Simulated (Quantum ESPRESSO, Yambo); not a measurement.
# Quasiparticle gap of SnF2 (1T monolayer) in Yambo, part 2 of 2

Aim: the G0W0 gap of SnF2 (1T monolayer) on PBE, step by step.

Quantum ESPRESSO 7.5 and Yambo 5.3.0; PBE and many-body steps on it, plane waves. Known limits of the many-body steps: not at the basis limit; no spin-orbit coupling.

So far. Step 3 (Bands along the symmetry lines): The gap is 2.422 eV, as in the run before at this level. Step 4 (Empty states on the mesh, 9×9×1 mesh, 134 bands): On this mesh the gap is 2.422 eV.

**5. Conversion and set-up**

This step: Yambo 5.3.0; conversion and set-up on PBE, plane waves, norm-conserving pseudopotentials.

The states are converted to the many-body program's format and the q mesh is built.

On the command line:

```console
$ (cd o/x.save; p2y > p2y.log; mv SAVE ../..); yambo > setup.log
```

The log of the run:

```text
 Yambo, version 5.3.0

 [02] CORE Variables Setup
 =========================

  [02.01] Unit cells
  ==================

  Cell kind             :  HCP
  Atoms in the cell     :  Sn  F
  number of Sn atoms    :  1
  number of F  atoms    :  2

  List of atomic masses
  Mass of Sn    :  118.7100
  Mass of F     :  18.99800

  List of atomic coordinates    : [cc]
  Sn1       :   0.00000   0.00000  13.22808  order 1
  F1       : -0.58159E-09   3.8062       15.673      order 2
  F2       :   3.29626   1.90310  10.78332  order 3

  Alat factors          :   6.59252   5.70929  26.45617 [a.u.]
  Direct lattice volume :  995.7731 [a.u.]
  Direct lattice vectors:  A[ 1 ]  A[ 2 ]  A[ 3 ]
   A[ 1 ]:   1.0000      0.66198E-10   0.0000      [iru]
    6.5925      0.37795E-09   0.0000      [cc]
   A[ 2 ]: -0.500000  1.000000  0.000000  [iru]
  -3.296260  5.709289  0.000000  [cc]
   A[ 3 ]:  0.000000  0.000000  1.000000  [iru]
    0.00000   0.00000  26.45617  [cc]

  Recip. lattice volume :  0.249103 [a.u.]
  Recip. lattice vectors:  B[ 1 ]  B[ 2 ]  B[ 3 ]
   B[ 1 ]:  1.000000  0.500000  0.000000  [iku]
   0.953078  0.550260 -0.000000  [cc]
   B[ 2 ]: -0.66198E-10   1.0000       0.0000      [iku]
  -0.63092E-10   1.1005       0.0000      [cc]
   B[ 3 ]:  0.000000  0.000000  1.000000  [iku]
   0.000000 -0.000000  0.237494  [cc]

  [02.02] Symmetries
  ==================

  Inversion symmetry    : yes
  Spatial inversion     : yes
  Inversion index       :   7
  K-space Time-reversal : no
  Magnetic symmetries   : no
  Group table correct   : yes
  Symmetries units      :  [cc]

   [S  1]:   1.0000     -0.13876E-25   0.0000     -0.43969E-17   1.0000       0.0000       0.0000       0.0000       1.0000
   [S  2]:   1.0000      0.11466E-09   0.0000      0.13240E-09  -1.0000       0.0000       0.0000       0.0000      -1.0000
   [S  3]: -0.500000  0.866025  0.000000 -0.866025 -0.500000  0.000000  0.000000  0.000000  1.000000
[...]
[S 11]:  0.500000  0.866025  0.000000  0.866025 -0.500000  0.000000  0.000000  0.000000  1.000000
   [S 12]:  0.500000 -0.866025  0.000000 -0.866025 -0.500000  0.000000  0.000000  0.000000  1.000000

  [02.03] Reciprocal space
  ========================

  nG shells         :   4764
  nG charge         :  103553
  nG WFs            :  15754
  nC WFs            :  12999
  G-vecs. in first 80 shells:  [ Number ]
     1    3    5    7    9   15   27   29   41
    53   55   67   79   81   93   95  101  113
   125  137  149  161  163  175  181  193  205
[...]
787   811   823   835   847   871   883   885
  ...
  Shell energy in first 80 shells:  [ mHa ]
[...]
5229.13      5242.46      5254.27      5371.67      5450.15      5478.35      5527.54      5562.95      5620.89
    5703.96      5834.70      5877.77      5901.37      6043.91      6133.11      6155.19      6345.39      6465.41
[...]
WF components:  12999
  K [ 3]         [rlu]: -0.40122E-26  0.22222       0.0000
         WF components:  12969
[...]
K [ 8]         [rlu]:  0.111111  0.333333  0.000000
[...]
K [ 9]         [rlu]:  0.111111  0.444444  0.000000
[...]
K [10]         [rlu]:  0.222222  0.222222  0.000000
[...]
K [11]         [rlu]:  0.222222  0.333333  0.000000
         WF components:  12935
  K [12]         [rlu]:  0.333333  0.333333  0.000000
         WF components:  12912

  [02.05] Energies & Occupations
  ==============================

  [X] === General ===
  [X] Electronic Temperature                        :  0.000000  0.000000 [eV K]
  [X] Bosonic    Temperature                        :  0.000000  0.000000 [eV K]
  [X] Finite Temperature mode                       : no
  [X] El. density                                   :  0.24397E+24 [cm-3]
  [X] Fermi Level                                   : -2.032897 [eV]

  [X] === Gaps and Widths ===
  [X] Conduction Band Min                           :  2.422418 [eV]
  [X] Valence Band Max                              :  0.000000 [eV]
  [X] Filled Bands                                  :  18
  [X] Empty Bands                                   :   19  134
  [X] Direct Gap                                    :  3.016669 [eV]
  [X] Direct Gap localized at k                     :   9
  [X] Indirect Gap                                  :  2.422418 [eV]
  [X] Indirect Gap between kpts                     :  12   1
  [X] Last valence band width                       :  1.839158 [eV]
  [X] 1st conduction band width                     :  1.625788 [eV]

  E @ K [ 1]:  [eV]
  -128.7645  -84.5460  -84.5460  -84.5427  -22.6428  -22.3824  -20.7880  -20.7880
[...]
occ @ K [ 1]
[...]
E @ K [ 2]:  [eV]
[...]
occ @ K [ 2]
[...]
E @ K [ 3]:  [eV]
[...]
occ @ K [ 3]
[...]
E @ K [ 8]:  [eV]
[...]
occ @ K [ 8]
[...]
E @ K [ 9]:  [eV]
[...]
occ @ K [ 9]
[...]
E @ K [10]:  [eV]
[...]
occ @ K [10]
[...]
E @ K [11]:  [eV]
[...]
occ @ K [11]
[...]
E @ K [12]:  [eV]
[...]
occ @ K [12]
[...]
0.000000  0.000000  0.000000  0.000000  0.000000  0.000000  0.000000  0.000000
   0.000000  0.000000  0.000000  0.000000  0.000000  0.000000  0.000000  0.000000

 [03] Transferred momenta grid and indexing
 ==========================================

 IBZ Q-points                                      :  12
 BZ  Q-points                                      :   81

 K/Q-points units:
 rlu = crystal or reduced units; cc = cartesian coordinates; iku = interal k-units

 Q [ 1]         [rlu]:  0.000000  0.000000  0.000000
 Q [ 2]         [rlu]: -0.56412E-18  0.11111       0.0000
 Q [ 3]         [rlu]: -0.11282E-17  0.22222       0.0000
[...]
Q [ 8]         [rlu]:  0.111111  0.333333  0.000000
 Q [ 9]         [rlu]:  0.111111  0.444444  0.000000
 Q [10]         [rlu]:  0.222222  0.222222  0.000000
 Q [11]         [rlu]:  0.222222  0.333333  0.000000
 Q [12]         [rlu]:  0.333333  0.333333  0.000000

  [03.01] X indexes
  =================

   [03.01.01] Sigma indexes
   ========================

 [06] Game Over & Game summary
```

**6. Screening and self-energy, 9×9×1 mesh, 134 bands, screening to 142.9 eV**

Now the one-shot GW correction: screening in the RPA, then the self-energy of the levels asked for.

This step: G0W0 on PBE, plane waves, norm-conserving pseudopotentials.

Input file gw1.in:

```
HF_and_locXC
gw0
dyson
ppa
em1d
rim_cut
rim_w
RandQpts= 3000000
RandGvec= 100 RL
CUTGeo= "slab z"
RandGvecW= 9 RL
EXXRLvcs= 84 Ry
VXCRLvcs= 336 Ry
Chimod= "HARTREE"
% BndsRnXp
 1 | 134 |
%
NGsBlkXp= 10.5 Ry
% LongDrXp
 1 | 1 | 0 |
%
% GbndRnge
 1 | 134 |
%
DysSolver= "n"
ExtendOut
PPAPntXp= 27.21138 eV
% QPkrange
 12 | 12 | 17 | 20 |
 1 | 1 | 17 | 20 |
 9 | 9 | 17 | 20 |
%
```

On the command line:

```console
$ OMP_NUM_THREADS=1 mpirun -n 4 yambo -F gw1.in -J gw1 -C gw1 > gw1.log
```

The log of the run:

```text
 Yambo, version 5.3.0

 [02] CORE Variables Setup
 =========================

  [... cell, symmetries and grids as in the set-up ...]

  [02.05] Energies & Occupations
  ==============================

  [X] === General ===
  [X] Electronic Temperature                        :  0.000000  0.000000 [eV K]
  [X] Bosonic    Temperature                        :  0.000000  0.000000 [eV K]
  [X] Finite Temperature mode                       : no
  [X] El. density                                   :  0.24397E+24 [cm-3]
  [X] Fermi Level                                   : -2.032897 [eV]

  [X] === Gaps and Widths ===
  [X] Conduction Band Min                           :  2.422418 [eV]
  [X] Valence Band Max                              :  0.000000 [eV]
  [X] Filled Bands                                  :  18
  [X] Empty Bands                                   :   19  134
  [X] Direct Gap                                    :  3.016669 [eV]
  [X] Direct Gap localized at k                     :   9
  [X] Indirect Gap                                  :  2.422418 [eV]
  [X] Indirect Gap between kpts                     :  12   1
  [X] Last valence band width                       :  1.839158 [eV]
  [X] 1st conduction band width                     :  1.625788 [eV]

 [03] Transferred momenta grid and indexing
 ==========================================

 IBZ Q-points                                      :  12
 BZ  Q-points                                      :   81

 K/Q-points units:
 rlu = crystal or reduced units; cc = cartesian coordinates; iku = interal k-units

 Q [ 1]         [rlu]:  0.000000  0.000000  0.000000
 Q [ 2]         [rlu]: -0.56412E-18  0.11111       0.0000
 Q [ 3]         [rlu]: -0.11282E-17  0.22222       0.0000
 Q [ 4]         [rlu]: -0.16924E-17  0.33333       0.0000
 Q [ 5]         [rlu]: -0.22565E-17  0.44444       0.0000
 Q [ 6]         [rlu]:  0.111111  0.111111  0.000000
 Q [ 7]         [rlu]:  0.111111  0.222222  0.000000
 Q [ 8]         [rlu]:  0.111111  0.333333  0.000000
 Q [ 9]         [rlu]:  0.111111  0.444444  0.000000
 Q [10]         [rlu]:  0.222222  0.222222  0.000000
 Q [11]         [rlu]:  0.222222  0.333333  0.000000
 Q [12]         [rlu]:  0.333333  0.333333  0.000000

 [04] Coloumb potential Random Integration (RIM)
 ===============================================

 Performing RIM of v_slab

  [04.01] RIM initialization
  ==========================

  * Diagonal components only detected *

  8 x (sBL volume)        :  0.024603 [a.u.]
  sBZ random points       :  3000000
  Points outside the sBZ  :  24000829
  RL volume               :  0.249103 [a.u.]
  Integrated volume       :  0.249095 [a.u.]

  [04.02] RIM integrals
  =====================

  Gamma point sphere radius             :  0.028712 [a.u.]
  Points outside the sphere             :  2398884
  [Int_sBZ(q=0) 1/q^2]*(Vol_sBZ)^(-1/3) =:  7.154580
                                 should be <:  7.795600

  Summary of Coulomb integrals for non-metallic bands |Q|[au] RIM/Bare

  Q [1] 0.100000E-4 0.917772 * Q [2] 0.122280 0.867824
  Q [6] 0.211795 0.972640 * Q [3] 0.244560 0.987952
  Q [7] 0.323522 1.003886 * Q [4] 0.366840 1.006581
  Q [10] 0.423590 1.007400 * Q [8] 0.440887 1.007401
  Q [5] 0.489120 1.006978 * Q [11] 0.533006 1.006328
  Q [9] 0.560357 1.005942 * Q [12] 0.635385 1.004857
  Non-periodic chartesian directions : none
  Optical renormalization            :  26.45617 [au]
  Polarizability dimension           : length

 [05] Coloumb potential CutOffslab
 =================================

 Cut directionsZ
 Slab Cutoff:Z
 Symmetry test passed : yes

 [06] Dipoles
 ============

  [06.01] Setup: observables and procedures
  =========================================

 [07] Dynamic Dielectric Matrix (PPA)
 ====================================

 [WR./gw1//ndb.pp]---------------------------------------------------------------
  Brillouin Zone Q/K grids (IBZ/BZ)                :   12   81   12   81
  RL vectors                                       :  15761 [WF]
  Coulomb cutoff potential                         : slab z
  Electronic Temperature                           :  0.000000 [K]
  Bosonic    Temperature                           :  0.000000 [K]
  PPA    diel. fun.  energies                      : Perdew, Burke & Ernzerhof(X)+Perdew, Burke & Ernzerhof(C)
  wavefunctions                                    : Perdew, Burke & Ernzerhof(X)+Perdew, Burke & Ernzerhof(C)
  Global Gauge                                     : length
  X matrix size                                    :   561
  X band range                                     :    1  134
  X e/h energy range                               : -1.000000 -1.000000 [eV]
  X Time ordering                                  : R
  X Hxc Kernel                                     : HARTREE
  X Drude frequency                                :  0.000000  0.000000
  X poles                                          :  100.0000 [o/o]
  RL vectors in the sum                            :  15761
  [r,Vnl] included                                 : yes
  Field direction                                  :  0.707107E-5  0.707107E-5   0.00000
  BZ energy Double Grid                            : no
  BZ energy DbGd points                            : 0
  BZ Q point size factor                           : -1.000000
  X Optical Averaged directions                    : none

 [08] Local Exchange-Correlation + Non-Local Fock
 ================================================

 [VXC] Plane waves :  103553
 [EXS] Plane waves :  13025

 QP @ state[ 1 ] K range:  1  1
 QP @ state[ 1 ] b range:  17  20
 QP @ state[ 2 ] K range:   9   9
 QP @ state[ 2 ] b range:  17  20
 QP @ state[ 3 ] K range:  12  12
 QP @ state[ 3 ] b range:  17  20

 [xc] Functional : Perdew, Burke & Ernzerhof(X)+Perdew, Burke & Ernzerhof(C)
 [xc] LIBXC used to calculate xc functional
  PP Number of Atomic Species                      :  2
  NLCC RL compoments                               :  103553
  PP Number of Atomic Species                      :  2
  NLCC RL compoments                               :  103553

 [xc] E_xc :  -27.07596 [Ha]
      E_xc :  -54.15192 [Ry]

  Local XC kind (lXC) : Perdew, Burke & Ernzerhof(X)+Perdew, Burke & Ernzerhof(C)
  Non-Local XC kind (nlXC) : Hartree-Fock

  Corrections @ K [1] :  [eV]
 <17|nlXC|17> = -29.26986 -0.71238E-17 <17|lXC|17> = -21.62338 -0.37763E-15
 <18|nlXC|18> = -24.09951 -0.86413E-17 <18|lXC|18> = -19.01061 -0.70806E-16
 <19|nlXC|19> = -5.914271  0.21965E-18 <19|lXC|19> = -9.846483  0.000000
 <20|nlXC|20> = -1.162096 -0.88408E-20 <20|lXC|20> = -2.592207  0.47204E-16

  Corrections @ K [9] :  [eV]
 <17|nlXC|17> = -29.51861  0.14377E-16 <17|lXC|17> = -21.96427  0.18882E-15
 <18|nlXC|18> = -23.01453  0.15578E-17 <18|lXC|18> = -19.58153 -0.11801E-16
 <19|nlXC|19> = -10.92695  0.19412E-17 <19|lXC|19> = -14.39609  0.94408E-16
 <20|nlXC|20> = -9.099059 -0.12300E-17 <20|lXC|20> = -13.84805 -0.70806E-16

  Corrections @ K [12] :  [eV]
 <17|nlXC|17> = -29.41223  0.83195E-17 <17|lXC|17> = -21.86692  0.000000
 <18|nlXC|18> = -23.26362 -0.60946E-17 <18|lXC|18> = -19.94380 -0.14161E-15
 <19|nlXC|19> = -10.90363 -0.24798E-18 <19|lXC|19> = -14.90546 -0.47204E-16
 <20|nlXC|20> = -10.90363  0.85084E-18 <20|lXC|20> = -14.90546  0.94408E-16

  [08.01] Hartree-Fock occupations report
  =======================================

  [Hartree-Fock] === General ===
  [Hartree-Fock] Electronic Temperature             :  0.000000  0.000000 [eV K]
  [Hartree-Fock] Bosonic    Temperature             :  0.000000  0.000000 [eV K]
  [Hartree-Fock] Finite Temperature mode            : no
  [Hartree-Fock] El. density                        :  0.24397E+24 [cm-3]
  [Hartree-Fock] Fermi Level                        : -2.032897 [eV]

  [Hartree-Fock] === Gaps and Widths ===
  [Hartree-Fock] Conduction Band Min                :  2.710229 [eV]
  [Hartree-Fock] Valence Band Max                   : -0.115962 [eV]
  [Hartree-Fock] Filled Bands                       :  18
  [Hartree-Fock] Empty Bands                        :   19  134
  [Hartree-Fock] Direct Gap                         :  3.053716 [eV]
  [Hartree-Fock] Direct Gap localized at k          :   5
  [Hartree-Fock] Indirect Gap                       :  2.826191 [eV]
  [Hartree-Fock] Indirect Gap between kpts          :  11   5
  [Hartree-Fock] Last valence band width            :  6.812097 [eV]
  [Hartree-Fock] 1st conduction band width          :  5.191321 [eV]

 [09] Dyson equation: Newton solver
 ==================================

  [09.01] RIM-W interpolation
  ===========================

  [WARNING] RIM-W works only for 2D semiconductors with slab cutoff
  Found compatible q grid: 2D
  q_min[ 1 ]:  0.11111      0.12990E-11   0.0000     [rlu]
   0.111111  0.055556  0.000000 [iku]
  q_min[ 2 ]:  0.56412E-18  0.11111       0.0000     [rlu]
  -0.73554E-11  0.11111       0.0000     [iku]
  G-vectors :   9
  G-vectors loaded:   61
  Number of interpolated frequencies:  2

  Evaluating coefficients q = 0
  Evaluating coefficients q = 0

  [09.02] RIM-W integrals
  =======================

  8 x (sBL volume)        :  0.024603 [a.u.]
  sBZ random points       :  3000000
  Points outside the sBZ  :  24000829
  RL volume               :  0.249103 [a.u.]
  Integrated volume       :  0.249095 [a.u.]

  [09.03] RIM integrals
  =====================

  Comparison between head Wc = W - v averages: < Wc > [au] RIM-W/RIM

   < -Wc [Q = 1] > 0.115772E-1 0.780368E-5 * < -Wc [Q = 2] > 0.003519 0.003440
   < -Wc [Q = 3] > 0.851576E-3 0.842422E-3 * < -Wc [Q = 4] > 0.317983E-3 0.315316E-3
   < -Wc [Q = 5] > 0.149343E-3 0.148443E-3 * < -Wc [Q = 6] > 0.001178 0.001164
   < -Wc [Q = 7] > 0.437248E-3 0.433561E-3 * < -Wc [Q = 8] > 0.197741E-3 0.196543E-3
   < -Wc [Q = 9] > 0.103305E-3 0.102862E-3 * < -Wc [Q = 10] > 0.220542E-3 0.219270E-3
   < -Wc [Q = 11] > 0.119195E-3 0.118711E-3 * < -Wc [Q = 12] > 0.730018E-4 0.727845E-4

  Comparison between head Wc = W - v averages: < Wc > [au] RIM-W/RIM

   < -Wc [G = 1,G`=0] > 0.115772E-1 0.780368E-5 * < -Wc [G = 2,G`=0] >-0.781628E-3  0.00000
   < -Wc [G = 3,G`=0] >-0.781677E-3  0.00000 * < -Wc [G = 4,G`=0] > 0.230856E-4  0.00000
   < -Wc [G = 5,G`=0] > 0.230898E-4  0.00000 * < -Wc [G = 6,G`=0] > 0.163098E-4  0.00000
   < -Wc [G = 7,G`=0] > 0.163047E-4  0.00000 * < -Wc [G = 8,G`=0] >-0.532654E-5  0.00000
   < -Wc [G = 9,G`=0] >-0.532665E-5  0.00000

 [10] G0W0 (W PPA)
 =================

 [  GW  ] Bands range     :    1  134
 [GW/PPA] G damping       :  0.100000 [eV]

 QP @ state[ 1 ] K range:  1  1
 QP @ state[ 1 ] b range:  17  20
 QP @ state[ 2 ] K range:   9   9
 QP @ state[ 2 ] b range:  17  20
 QP @ state[ 3 ] K range:  12  12
 QP @ state[ 3 ] b range:  17  20

  Sc/G bands                                       :    1  134
  Sc/G damping                                     :  0.100000 ev
  Sc bands terminator                              : no
  Sx RL components                                 :  13025

  QP @ state[ 1 ] K range                          :  1  1
  QP @ state[ 1 ] b range                          :  17  20
  QP @ state[ 2 ] K range                          :   9   9
  QP @ state[ 2 ] b range                          :  17  20
  QP @ state[ 3 ] K range                          :  12  12
  QP @ state[ 3 ] b range                          :  17  20
  GF energies kind                                 : Perdew, Burke & Ernzerhof(X)+Perdew, Burke & Ernzerhof(C)
  GF WF`s kind                                     : Perdew, Burke & Ernzerhof(X)+Perdew, Burke & Ernzerhof(C)
  Xs energies kind                                 : Perdew, Burke & Ernzerhof(X)+Perdew, Burke & Ernzerhof(C)
  Xs WF`s kind                                     : Perdew, Burke & Ernzerhof(X)+Perdew, Burke & Ernzerhof(C)

 [14] Game Over & Game summary
```

Numbers from this step:

```
G0W0 gap on the points computed              : 4.395 eV
starting gap on the mesh                     : 2.422 eV
k of the valence top                         : 0.3333, 0.3333, 0
k of the conduction bottom                   : 0, 0, 0
least direct G0W0 gap on the computed points : 5.313 eV
Z at the valence top                         : 0.7932
Z at the conduction bottom                   : 0.8464
```

The gap on the mesh goes from 2.42 eV to 4.39 eV, a correction of +1.97 eV.

Limits: finite bands, cutoff and mesh; no spin-orbit coupling. v1 is the top filled band, c1 the lowest empty one. Levels before and after the correction, in eV, zero at the valence-band top of each column:

|  | conduction bottom | valence top |
| --- | --- | --- |
| Kohn-Sham | 2.42 | 0.00 |
| G0W0 | 4.39 | 0.00 |

|  | level | energy (eV) |
| --- | --- | --- |
| Kohn-Sham | Γ v2 | -3.674 |
| Kohn-Sham | Γ v1 | -1.839 |
| Kohn-Sham | Γ c1 | 2.422 |
| Kohn-Sham | Γ c2 | 6.241 |
| Kohn-Sham | (0.333 0.333 0) v2 | -3.674 |
| Kohn-Sham | (0.333 0.333 0) v1 | 0.000 |
| Kohn-Sham | (0.333 0.333 0) c1-c2 | 3.900 |
| G0W0 | Γ v2 | -4.098 |
| G0W0 | Γ v1 | -2.201 |
| G0W0 | Γ c1 | 4.395 |
| G0W0 | Γ c2 | 7.456 |
| G0W0 | (0.333 0.333 0) v2 | -4.086 |
| G0W0 | (0.333 0.333 0) v1 | 0.000 |
| G0W0 | (0.333 0.333 0) c1-c2 | 6.303 |

**7. Where the time went**

Times are wall times on the hardware named with each run, good to a factor of about two.

| step | time | memory (GiB) |
| --- | --- | --- |
| ground state | 27 s | 0.56 |
| bands along the symmetry lines | 8.2 s | 0.41 |
| empty states on the mesh | 47 s | 0.87 |

**8. Summary of results**

```yaml
pbe_gap: 2.42 eV, indirect
g0w0_gap_on_the_mesh: 4.39 eV
gw_settings: 9×9×1 mesh, 134 bands, screening to 142.9 eV, Godby-Needs plasmon pole
known_limits: not at the basis limit; no spin-orbit coupling
```

G0W0 moves the gap on the mesh from 2.42 eV to 4.39 eV (+1.97 eV), with Z of 0.79 and 0.85 at the edges. Only 3 of the mesh's irreducible points were corrected, so a valley elsewhere could overtake. The dearest step here is «screening and self-energy». Bands and cutoff are finite, so the gap is not at the basis limit. The miss can reach some tenths of an eV and take either sign; the mesh is an error of its own. In the G0W0 run levels were corrected at 3 k points alone, so a gap called «on the mesh» is the least over those, and an edge elsewhere would be missed. The many-body steps are scalar-relativistic: spin-orbit coupling is not in them.

[Paths, hosts, dates, memory and timing lines, banners, echoed tables and standing remarks are left out of the program output.]

[Logs are printed without paths, hosts, clocks, repeated set-up lines and the standing remarks that a program may print on its own settings, such as how far it seeks lower states.]

[Runs of the session that timed out or met a known fault of the program may be left out.]

[Hosts, paths, dates, database ids (printed as entryN), source tags and the programs' standing remarks are cut or masked in the printed files.]
